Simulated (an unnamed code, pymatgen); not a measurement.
**Indexing a powder pattern**

The list is the powder pattern of one crystalline phase, taken with neutrons of λ = 1.1545 Å. It contains Y, Br and Fe. Its calculated density is 3.57 g/cm³.

The pattern is calculated, not measured: kinematic powder neutron diffraction, constant wavelength, bound coherent scattering lengths of natural elements, Lorentz factor 1/(sin² θ cos θ), nuclear scattering alone (pymatgen; isotropic B of 0.4 Å² (Y), 0.53 Å² (Br) and 0.57 Å² (Fe)). Listed are lines of intensity 0.5 or more between 0° and 30°.

```csv
2θ (°),d (Å),I
9.734,6.8039,1.7
12.674,5.2299,87.5
13.802,4.8043,2.2
14.324,4.6301,82.6
14.809,4.4791,79.7
19.170,3.4667,13.8
20.297,3.2761,96.1
20.467,3.2492,4.5
22.721,2.9305,11.3
23.195,2.8713,19.7
24.650,2.7043,100.0
25.506,2.6149,84.4
25.515,2.6141,92.9
27.230,2.4522,19.4
27.809,2.4022,36.5
28.585,2.3383,10.4
28.877,2.3151,42.1
29.372,2.2769,29.8
29.491,2.2680,29.1
29.620,2.2583,33.0
29.874,2.2395,39.7
```

**Task.** Index the lines, give the cell and say what the absences tell of the space group.

A cell with orthorhombic axes accounts for every line: 1/d² = h²/a² + k²/b² + l²/c². Least squares over the listed lines gives 1/a² = 0.034185, 1/b² = 0.012461 and 1/c² = 0.009140 Å⁻².

| 2θ (°) | 1/d² obs | hkl | 1/d² calc |
| --- | --- | --- | --- |
| 9.734 | 0.02160 | 011 | 0.02160 |
| 12.674 | 0.03656 | 002 | 0.03656 |
| 13.802 | 0.04333 | 101 | 0.04332 |
| 14.324 | 0.04665 | 110 | 0.04665 |
| 14.809 | 0.04984 | 020 | 0.04985 |
| 19.170 | 0.08321 | 112 | 0.08321 |
| 20.297 | 0.09317 | 121 | 0.09317 |
| 20.467 | 0.09472 | 013 | 0.09472 |
| 22.721 | 0.11645 | 103 | 0.11645 |
| 23.195 | 0.12129 | 031 | 0.12129 |
| 24.650 | 0.13674 | 200 | 0.13674 |
| 25.506 | 0.14624 | 004 | 0.14624 |
| 25.515 | 0.14634 | 130 | 0.14634 |
| 27.230 | 0.16629 | 123 | 0.16629 |
| 27.809 | 0.17330 | 202 | 0.17330 |
| 28.585 | 0.18290 | 132 | 0.18290 |
| 28.877 | 0.18658 | 220 | 0.18658 |
| 29.372 | 0.19289 | 114 | 0.19289 |
| 29.491 | 0.19442 | 033 | 0.19441 |
| 29.620 | 0.19608 | 024 | 0.19609 |
| 29.874 | 0.19938 | 040 | 0.19938 |

Cell: a = 5.4086 Å, b = 8.9581 Å, c = 10.4598 Å; volume 506.8 Å³. The axes may be named in another order, which changes the symbols below.

All indices obey h+k+l=2n, so the lattice is body-centred (I). The space group sets no further condition on zones or rows. Absences alone leave I222, I2_12_12_1, I2mm, Im2m, Imm2 and Immm; intensities must choose among them.

The cell's mass is ρV/1.6605 = 1089 u, which 2 × YFeBr5 (544.27 u each) matches.

The structure behind the pattern is YFeBr₅ in Immm (no. 71):

```csv
site,atom,x,y,z
2c,Y,0,0,1/2
2d,Br,1/2,0,1/2
4i,Br,0,0,0.7747
4h,Br,0,0.6918,1/2
2a,Fe,0,0,0
```

A made-up structure: cell and coordinates come from a PBE relaxation of a made-up starting structure.

Measured cost of the runs behind these results (YFeBr5), all on 4 threads of Arm Neoverse V2, shared host:

| program | run | level | atoms | k-mesh | cutoff | wall time |
| --- | --- | --- | --- | --- | --- | --- |
| pymatgen | neutron powder pattern | – | – | – | – | 1.1 s |
| unnamed code | cell relaxation | PBE, spin-polarised | 7 | 6×6×6 | 420 eV | 95 s |

[Logs are printed without paths, hosts, clocks, repeated set-up lines and the standing remarks that a program may print on its own settings, such as how far it seeks lower states.]

[A formula made up here can match a known compound.]
